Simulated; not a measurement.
**Zn2C (model cell, started as cuprite): phonon inputs changed**

Aim: a phonon run on Zn2C (model cell, started as cuprite) at the usual settings, then tests of other inputs against it.

Main program and level: unnamed code; DFT r2SCAN, scalar-relativistic, plane waves, PAW.

The structure was built from a prototype and need not be the compound's stable phase.

## (1) Set-up

It takes space group Pn-3m (No. 224, cubic). The conventional cell has a = 4.450 Å, b = 4.450 Å, c = 4.450 Å, α = 90.00°, β = 90.00°, γ = 90.00°. Nearest to C lie 4 Zn at 1.93 Å. Nearest to Zn lie 2 C at 1.93 Å. Farther neighbours are not listed.

## (2) Response at finite wavevector

The cell comes from relaxations at this level that are not shown. Stability and thermal properties need the whole zone. Linear response on a 2×2×2 q mesh gives force constants as far as a supercell of that size would.

File input.yaml:

```yaml
crystal:
  lattice:
    - [4.4504730746, 0.0, 0.0]
    - [0.0, 4.4504730746, 0.0]
    - [0.0, 0.0, 4.4504730746]
  atoms:
    - { symbol: C, position: [0.0, 0.0, 0.0] }
    - { symbol: C, position: [0.5, 0.5, 0.5] }
    - { symbol: Zn, position: [0.25, 0.25, 0.25] }
    - { symbol: Zn, position: [0.75, 0.75, 0.25] }
    - { symbol: Zn, position: [0.75, 0.25, 0.75] }
    - { symbol: Zn, position: [0.25, 0.75, 0.75] }
kpoints:
  mp_grid: { grid: [6, 6, 6] }
hamiltonian:
  xc: r2scan
scf:
  occupations: { method: fixed }
output:
  eigenvalues: true
phonons:
  method: dfpt
  dielectric: true
  rigid_motions: translations
  qmesh: [2, 2, 2]
  temperatures: { t_max: 1000, t_step: 50 }
  qpath:
    path:
      - [[0.0, 0.0, 0.0], [0.0, 0.5, 0.0], [0.5, 0.5, 0.0], [0.0, 0.0, 0.0], [0.5, 0.5, 0.5], [0.0, 0.5, 0.0]]
      - [[0.5, 0.5, 0.5], [0.5, 0.5, 0.0]]
    npoints: 10
```

On the command line:

```console
$ dft run input.yaml --threads 8 --pin off --max-ram 14336MiB --backend cpu --events-out ev --progress --plain --runs-dir out
```

Numbers of over 12 decimals in the logs are rounded to 6 here.

The program printed:

```text
Warning: phonons: the dynamical matrix that this run interpolates holds no multipole term above the dipole-dipole one, and a site of this crystal is no centre of inversion, so its interpolated transverse optical and acoustic branches and sound speeds can stay off near Gamma, and the density of states and the thermodynamics with them. What a run solves at a wave vector of phonons.qpoints, Gamma apart, where the deck admits one, is free of this, and under fd what a larger phonons.supercell samples
Engine: dft, aarch64-unknown-linux-gnu
Pseudopotentials: kind: paw
Pseudopotential: C, paw, valence charge 4, recommended cutoff 500 eV (meta_gga), C.paw
Pseudopotential: Zn, paw, valence charge 12, recommended cutoff 500 eV (meta_gga), Zn.paw
Functional definition: r2SCAN
  parameter k0 = 0.174
  parameter k1 = 0.065
  parameter a1 = 4.9479
  exchange = r2scan_x(k0 = k0, k1 = k1, a1 = a1)
  correlation = r2scan_c
Crystal: 6 atoms, lattice volume = 88.149 Å³
Basis set: ecut = 500 eV, 2205 PW (Γ), exchange–correlation on 180×180×180 points (125 copies of the dense FFT grid, shifted against one another)
Bands: 34, of which v1, the nominal top of the filled ones, is band 28 counted from 1 (27 counted from 0)
Symmetry: 48 space group operations
k-points: 68 of 216 (irreducible under 2 space group operations, time reversal used)
Non-local potential: C, projectors of the file, l = 0: 2, l = 1: 2, l = 2: 1
Non-local potential: Zn, projectors of the file, l = 0: 2, l = 1: 2, l = 2: 3, l = 3: 1
PAW form: soft (Blöchl's): semilocal exchange-correlation on the pseudo side does not see the compensation charge
PAW frozen core: C, regenerated for the run's functional (the file was generated under x = pbe(κ = 0.804, μ = 0.219515), c = pbe(β = 0.066725))
PAW frozen core: Zn, regenerated for the run's functional (the file was generated under x = pbe(κ = 0.804, μ = 0.219515), c = pbe(β = 0.066725))
PAW one-centre angular grid: C, 302 points (default); XC on 239 of its mesh's 2573 points in the sphere
PAW one-centre angular grid: Zn, 590 points (default); XC on 261 of its mesh's 2673 points in the sphere
Initial density: superposition of atomic densities (neutral atoms: chi_scale 0, normalization atom), corrected by the library's trained network
Initial wavefunctions: pseudopotential atomic-orbital guess
Functional: x = r2scan, c = r2scan; τ floored in thin density (d = 2e-4 eV/Å³)
SCF iter   1: F=—  HF=-13802.695899 eV  |F-HF|=—  |Δ(HF+E_count)|=         —  Δρ=1.75e-2  dr2=1.48e-1  dr2_τ=1.78e-1  ethr=1.77e-3  ⟨swp⟩=4.4  Hψ=8822  notcnv=0  defer=247
preconditioner: auto → Resta (q_TF=auto, 2.530 Å⁻¹)  ε∞=8.4  [insulator: Δε(μ)=0.972 eV  Ē_g=10.847 eV  n_scr=26 (ndim 8)  ℏωp=29.6 eV  f_vac=0.000  ε∞_Penn≈8.4]
SCF iter   2: F=—  HF=-13802.690973 eV  |F-HF|=—  |Δ(HF+E_count)|=   4.93e-3  Δρ=2.31e-3  dr2=2.05e-3  dr2_τ=1.38e-3  ethr=2.64e-4  ⟨swp⟩=2.0  Hψ=4918  notcnv=0  defer=234
SCF iter   3: F=—  HF=-13802.684161 eV  |F-HF|=—  |Δ(HF+E_count)|=   6.81e-3  Δρ=2.94e-3  dr2=4.15e-3  dr2_τ=3.96e-5  ethr=3.65e-6  ⟨swp⟩=2.5  Hψ=4281  notcnv=0  defer=266
SCF iter   4: F=—  HF=-13802.683094 eV  |F-HF|=—  |Δ(HF+E_count)|=   1.07e-3  Δρ=4.60e-4  dr2=1.14e-4  dr2_τ=3.42e-5  ethr=3.65e-6  ⟨swp⟩=2.0  Hψ=4130  notcnv=0  defer=266
SCF iter   5: F=—  HF=-13802.683144 eV  |F-HF|=—  |Δ(HF+E_count)|=   5.01e-5  Δρ=1.99e-4  dr2=1.90e-5  dr2_τ=9.52e-7  ethr=2.03e-7  ⟨swp⟩=2.0  Hψ=4084  notcnv=0  defer=128
SCF iter   6: F=—  HF=-13802.683174 eV  |F-HF|=—  |Δ(HF+E_count)|=   2.97e-5  Δρ=7.24e-5  dr2=4.70e-6  dr2_τ=4.97e-8  ethr=3.39e-8  ⟨swp⟩=2.0  Hψ=3865  notcnv=0  defer=127
SCF iter   7: F=—  HF=-13802.683176 eV  |F-HF|=—  |Δ(HF+E_count)|=   1.99e-6  Δρ=1.39e-5  dr2=1.96e-7  dr2_τ=1.60e-9  ethr=8.39e-9  ⟨swp⟩=2.1  Hψ=3830  notcnv=0  defer=127
SCF iter   8: F=—  HF=-13802.683176 eV  |F-HF|=—  |Δ(HF+E_count)|=   3.59e-8  Δρ=1.23e-6  dr2=1.55e-9  dr2_τ=3.00e-11  ethr=3.49e-10  ⟨swp⟩=2.0  Hψ=3977  notcnv=0  defer=127
SCF iter   9: F=-13802.683176 eV  HF=-13802.683176 eV  |F-HF|=5.82e-11  |Δ(HF+E_count)|=   1.52e-9  Δρ=2.87e-7  dr2=7.47e-11  dr2_τ=2.82e-12  ethr=1.00e-12  ⟨swp⟩=9.9  Hψ=16483  notcnv=0
SCF 1 converged in 9 iterations: F = -13802.683176 eV  dr2 = 7.47e-11
  greatest PAW one-centre occupation: 0.985 electrons in one spin orbital (limit 2), on the Zn atom at site 2 (counted from 0), in its partial waves of l = 2
DFPT response loops at Γ: preconditioner auto → Resta (q_TF=auto, 2.530 Å⁻¹)  ε∞=7.9 (no band partly filled); β = 1.00, the filter's whole step (`scf.mixing.beta` (0.50) is not read by the response loops at its default; to damp them type it under 1.00, their step now; it binds the ground state too); Broyden in place of MSR1
── the response to a field inside a basis, on 8×8×8 k-points: an SCF that follows is theirs, and a resumed run solves both again ──
Bands: 29, of which v1, the nominal top of the filled ones, is band 28 counted from 1 (27 counted from 0)
k-points: 20
Initial density: handed on by an earlier stage of this run
Initial wavefunctions: pseudopotential atomic-orbital guess (no wavefunctions were taken with the density)
Eigensolver: Dense (20 Hₖ)
SCF iter   1: F=—  HF=-13802.641032 eV  |F-HF|=—  |Δ(HF+E_count)|=         —  Δρ=1.66e-4  dr2=6.87e-6  dr2_τ=3.73e-6  ethr=1.00e-1
preconditioner: auto → Resta (q_TF=auto, 2.530 Å⁻¹)  ε∞=12.7  [insulator: Δε(μ)=1.239 eV  Ē_g=8.665 eV  n_scr=26 (ndim 8)  ℏωp=29.6 eV  f_vac=0.000  ε∞_Penn≈12.7]
SCF iter   2: F=—  HF=-13802.641030 eV  |F-HF|=—  |Δ(HF+E_count)|=   1.87e-6  Δρ=2.42e-4  dr2=2.69e-5  dr2_τ=7.51e-7  ethr=1.23e-8
SCF iter   3: F=—  HF=-13802.641029 eV  |F-HF|=—  |Δ(HF+E_count)|=   1.47e-6  Δρ=6.59e-5  dr2=2.07e-6  dr2_τ=1.25e-7  ethr=1.23e-8
SCF iter   4: F=—  HF=-13802.641027 eV  |F-HF|=—  |Δ(HF+E_count)|=   1.29e-6  Δρ=1.26e-5  dr2=1.65e-7  dr2_τ=4.47e-9  ethr=3.70e-9
SCF iter   5: F=-13802.641028 eV  HF=-13802.641028 eV  |F-HF|=5.81e-9  |Δ(HF+E_count)|=   2.28e-7  Δρ=8.12e-6  dr2=3.17e-8  dr2_τ=8.08e-9  ethr=2.95e-10
SCF 1 converged in 5 iterations: F = -13802.641028 eV  dr2 = 3.17e-8
  greatest PAW one-centre occupation: 0.985 electrons in one spin orbital (limit 2), on the Zn atom at site 4 (counted from 0), in its partial waves of l = 2
DFPT response loops at Γ: preconditioner auto → Resta (q_TF=auto, 2.530 Å⁻¹)  ε∞=7.0 (no band partly filled); β = 1.00, the filter's whole step (`scf.mixing.beta` (0.50) is not read by the response loops at its default; to damp them type it under 1.00, their step now; it binds the ground state too); Broyden in place of MSR1
[...]
NSCF: frozen V_eff on 224 k-points
DFPT response loops at q = (0, -0.5, -0.5) (fractional): mixed as the last ones told, above
NSCF: frozen V_eff on 136 k-points
DFPT response loops at q = (-0.5, -0.5, -0.5) (fractional): mixed as the last ones told, above
SCF converged after 9 iterations
Free energy (F): -13802.683176 eV
Harris-Foulkes:  -13802.683176 eV  (|F-HF|=5.82e-11)
Internal energy: -13802.683176 eV  (E = F + TS)
E sigma→0 (E₀):  -13802.683176 eV
Fermi energy:    6.885388 eV
--- Per-component energies (eV) ---
  E_band       = 75.793243
  E_kinetic    = 693.956609
  E_local      = -7059.669805  (includes V_loc(G=0)·N_el)
  E_nonlocal   = 2503.329508
  E_hartree    = 2940.643747
  E_xc         = -591.707791
  E_vxc        = -346.509862  (∫ρ·V_xc dr)
  E_paw        = -7578.641391  (= ΣΔE_a)
  E_vpaw       = -1615.601196  (= ΣTr[D̂ρ^β])
  E_aug_tail   = -0.000207  (compensation charges beyond the density's cutoff)
  E_vtau       = 19.000532  (kinetic-family band-sum trace: ∫τ·v_τ [+ j·A + Jᵃ·Aᵃ] dr)
  E_ewald      = -4709.813823
  E_core_change = -0.780022  (= ΣΔE_core)
  E_smearing   = -0.000000  (= −TS)
  E_closure    = 0.000000  (closes the sum)
  Σ components = -13802.683176   (vs F -13802.683176, Δ=0.00e0)
--- Band table (eV; the first three rows and the last of 68) ---
  k-point 0: bands = [... 24 lower, 5.5555, 6.4585, 6.4585, 6.4585, 7.8585, 7.8585, 9.4361, 15.1540, ... 2 higher]
  k-point 1: bands = [... 24 lower, 5.5935, 5.8142, 6.4771, 6.4771, 8.1410, 9.2000, 10.1287, 13.7800, ... 2 higher]
  k-point 2: bands = [... 24 lower, 5.6852, 5.6852, 6.4868, 6.4868, 8.9532, 11.3435, 11.3477, 11.8677, ... 2 higher]
  k-point 67: bands = [... 24 lower, 4.0197, 4.3311, 4.3311, 4.3311, 11.8277, 11.8277, 11.8277, 14.0088, ... 2 higher]
--- Phonons (Γ-DFPT): 2 representative perturbations + reference, on 68 of 216 k-points (Σ response iterations 16) ---
  k mesh reduced under 2 symmetry operations, with k and −k counted as one. Each operation leaves every solved perturbation unchanged. A smaller set is not considered because the functional reads the kinetic-energy density
  ASR residual: 9.119e-4 → 0.000e0 eV/Å²; symmetrization residual: 4.127e-7 eV/Å²
  ASR residual per site (eV/Å²): 9.12e-4 9.12e-4 7.39e-5 7.39e-5 7.39e-5 7.39e-5
  Γ frequencies (cm⁻¹): 0.00 0.00 0.00 84.41 84.41 84.41 148.59 148.59 148.59 169.29 169.29 332.94 603.59 603.59 603.59 673.22 673.22 673.22
  ε∞ (high-frequency dielectric tensor):
        9.902852     0.000000     0.000000
        0.000000     9.902852     0.000000
        0.000000     0.000000     9.902852
  ε⁰ (static dielectric tensor: ions relaxed, cell fixed):
       12.706848     0.000000     0.000000
        0.000000    12.706848    -0.000000
        0.000000    -0.000000    12.706848
  ε⁰ − ε∞ (ionic part):
        2.803997     0.000000     0.000000
        0.000000     2.803997    -0.000000
        0.000000    -0.000000     2.803997
  softest optical mode at Γ: 84.41 cm⁻¹; the repairs (sum rule, projections) moved no ω² at Γ by more than (4.56 cm⁻¹)²
  Born effective charges Z* (e; rows j = field, columns β = displacement):
    site 0:
        -2.74196   -0.00000   -0.00000
         0.00000   -2.74196   -0.00000
         0.00000   -0.00000   -2.74196
    site 1:
        -2.74196   -0.00000   -0.00000
         0.00000   -2.74196    0.00000
         0.00000   -0.00000   -2.74196
    site 2:
         1.37098    0.51762    0.51762
         0.51762    1.37098    0.51762
         0.51762    0.51762    1.37098
    site 3:
         1.37098    0.51762   -0.51762
         0.51762    1.37098   -0.51762
        -0.51762   -0.51762    1.37098
    site 4:
         1.37098   -0.51762    0.51762
        -0.51762    1.37098   -0.51762
         0.51762   -0.51762    1.37098
    site 5:
         1.37098   -0.51762   -0.51762
        -0.51762    1.37098    0.51762
        -0.51762    0.51762    1.37098
  Z* charge neutrality: 4.690e-3 e pre-enforcement
  solved inside a basis spanned on kpoints, on 8×8×8 k-points transformed towards the longest dipole: ε∞ is read to err by 3.5e-2, Z* by 1.4e-2 e (field_mesh: kpoints solves on kpoints); Z* is corrected for what the basis lacks
  optical modes at Γ without the LO–TO term, one row a degenerate level:
      ω (cm⁻¹)  modes    IR ((D/Å)²/amu)
         84.41      3             0.0000
        148.59      3             3.1081
        169.29      2             0.0000
        332.94      1             0.0000
        603.59      3             0.0000
        673.22      3            93.7678
  optical modes at Γ + LO–TO along q̂ = [1.0000, 0.0000, 0.0000]:
      ω (cm⁻¹)  modes    IR ((D/Å)²/amu)
         84.41      3             0.0000
        148.59      2             2.0721
        155.65      1             0.7460
        169.29      2             0.0000
        332.94      1             0.0000
        603.59      3             0.0000
        673.22      2            62.5119
[...]
optical modes at Γ + LO–TO along q̂ = [0.0000, 1.0000, 0.0000]:
      ω (cm⁻¹)  modes    IR ((D/Å)²/amu)
[...]
332.94      1             0.0000
        603.59      3             0.0000
        673.22      2            62.5119
        727.99      1            31.5460
  optical modes at Γ + LO–TO along q̂ = [0.0000, 0.0000, 1.0000]:
      ω (cm⁻¹)  modes    IR ((D/Å)²/amu)
         84.41      3             0.0000
        148.59      2             2.0721
        155.65      1             0.7460
        169.29      2             0.0000
        332.94      1             0.0000
        603.59      3             0.0000
        673.22      2            62.5119
        727.99      1            31.5460
--- Phonons (arbitrary-q DFPT): 4 irreducible q on the 2×2×2 mesh ---
  q = [0.0000, 0.0000, 0.0000] (star 1, of the zone-centre solve; hermiticity 5.03e-8, symmetrization 3.81e-9): -0.00 0.00 0.00 84.41 84.41 84.41 148.59 148.59 148.59 169.29 169.29 332.94 603.59 603.59 603.59 673.22 673.22 673.22
  q = [0.0000, 0.0000, -0.5000] (star 3, 4 solved perturbations in 284 linear systems a pass and spin channel, the states on 112 of 216 k-point pairs; hermiticity 2.64e-7, symmetrization 8.50e-13): 69.30 69.30 91.69 91.69 124.65 124.65 128.71 128.71 138.13 138.13 235.36 235.36 603.51 603.51 672.92 672.92 680.63 680.63
  q = [0.0000, -0.5000, -0.5000] (star 3, 4 solved perturbations in 284 linear systems a pass and spin channel, the states on 112 of 216 k-point pairs; hermiticity 1.48e-7, symmetrization 2.12e-13): 51.34 51.34 98.08 98.08 114.35 114.35 119.55 119.55 125.57 125.57 253.89 253.89 640.13 640.13 644.74 644.74 656.54 656.54
  q = [-0.5000, -0.5000, -0.5000] (star 1, 2 solved perturbations in 108 linear systems a pass and spin channel, the states on 68 of 216 k-point pairs; hermiticity 2.29e-7, symmetrization 1.69e-12): 72.59 72.59 72.59 78.70 78.70 78.70 114.22 114.22 181.45 181.45 181.45 339.32 587.19 587.19 587.19 706.62 706.62 706.62
  sum rule: each row above includes the acoustic sum rule's correction from the zone centre's row sums; it moved no ω² by more than (4.54 cm⁻¹)²
  mesh force constants: q→R imaginary residual 1.96e-17; ASR residual 9.119e-4 → 0.000e0 eV/Å²; symmetrization residual 1.776e-14 eV/Å²
  interpolated dispersion: 63 rows × 18 modes
  density of states and harmonic sums: on the 14×14×14 q-mesh, interpolated from the force constants of a 2×2×2 supercell (with the dipole–dipole term)
  largest difference from the sums on the solved wave vectors: F 9.53e-2 eV, S 1.28e-4 and C_V 3.21e-5 eV/K
  zero-point energy: 0.337155 eV/cell   skipped modes (ω ≤ 0): 3   left out of the sums: 6.07e-5 of the cell's modes: C_V's classical limit lies that fraction below 3 k_B per atom; for a crystal, a wire or a layer, F and S can be off by more, and a phonons.interpolated_qmesh denser along its periods is the remedy for the sampling
```

The job ended after 4.6 min (8 threads of Arm Neoverse V1, shared host; peak memory 2.9 GiB; 35 min of CPU time).

Reading the cycles: dr2 is the Hartree energy of the density residual (eV), the measure of convergence; HF is the Harris–Foulkes estimate of the energy, which meets the free energy F at convergence.

This step gave:

```
gap on the k-mesh                                       : 0.9731 eV
volume per atom                                         : 14.69 Å³
sum-rule residual before enforcement                    : 9.12e-4 eV/Å²
miss of the charge sum rule                             : 0.004690 e
estimated error of the dielectric tensor                : 0.03488
estimated error of the Born charges                     : 0.01420 e
lowest frequency on the path                            : 0 cm⁻¹
point group                                             : m-3m
highest frequency on the path or at a solved wavevector : 728 cm⁻¹
mean frequency                                          : 302.2 cm⁻¹
Debye temperature (second moment)                       : 730 K
logarithmic mean frequency                              : 204.5 cm⁻¹
highest optical mode at the zone centre (no LO-TO term) : 673.2 cm⁻¹
lowest optical zone-centre mode                         : 84.41 cm⁻¹
mean high-frequency dielectric constant                 : 9.903
largest Born charge (third of the trace)                : -2.742 e
```

Frequencies (cm⁻¹) solved at each irreducible wavevector; negative means imaginary. Frequencies by wavevector, by row:

| q in reciprocal lattice units | star | mode 1 | mode 2 | mode 3 | mode 4 | mode 16 | mode 17 | mode 18 |
| --- | --- | --- | --- | --- | --- | --- | --- | --- |
| 0 0 0 | 1 | 0 | 0 | 0 | 84.4 | 673.2 | 673.2 | 673.2 |
| 0 0 -0.5 | 3 | 69.3 | 69.3 | 91.7 | 91.7 | 672.9 | 680.6 | 680.6 |
| 0 -0.5 -0.5 | 3 | 51.3 | 51.3 | 98.1 | 98.1 | 644.7 | 656.5 | 656.5 |
| -0.5 -0.5 -0.5 | 1 | 72.6 | 72.6 | 72.6 | 78.7 | 706.6 | 706.6 | 706.6 |

Symmetry leaves 4 wavevectors to solve. The lowest mode among them, the acoustic zeros apart, lies at q = (0, -0.5, -0.5) and is real, 51.3 cm⁻¹.

The log warns of the k mesh: “the force constants stand on the 6×6×6 k-mesh, whose period is 9.65 times the interband length at k = (0.0000, 0.0000, 0.0000), direct gap 1.400 eV, under 14: take them and everything formed from them as unconverged”.

[end of part 1 of 2]

[Logs are printed without paths, hosts, clocks, repeated set-up lines and the standing remarks that a program may print on its own settings, such as how far it seeks lower states.]

[Hosts, paths, dates, database ids (printed as entryN), source tags and the programs' standing remarks are cut or masked in the printed files.]
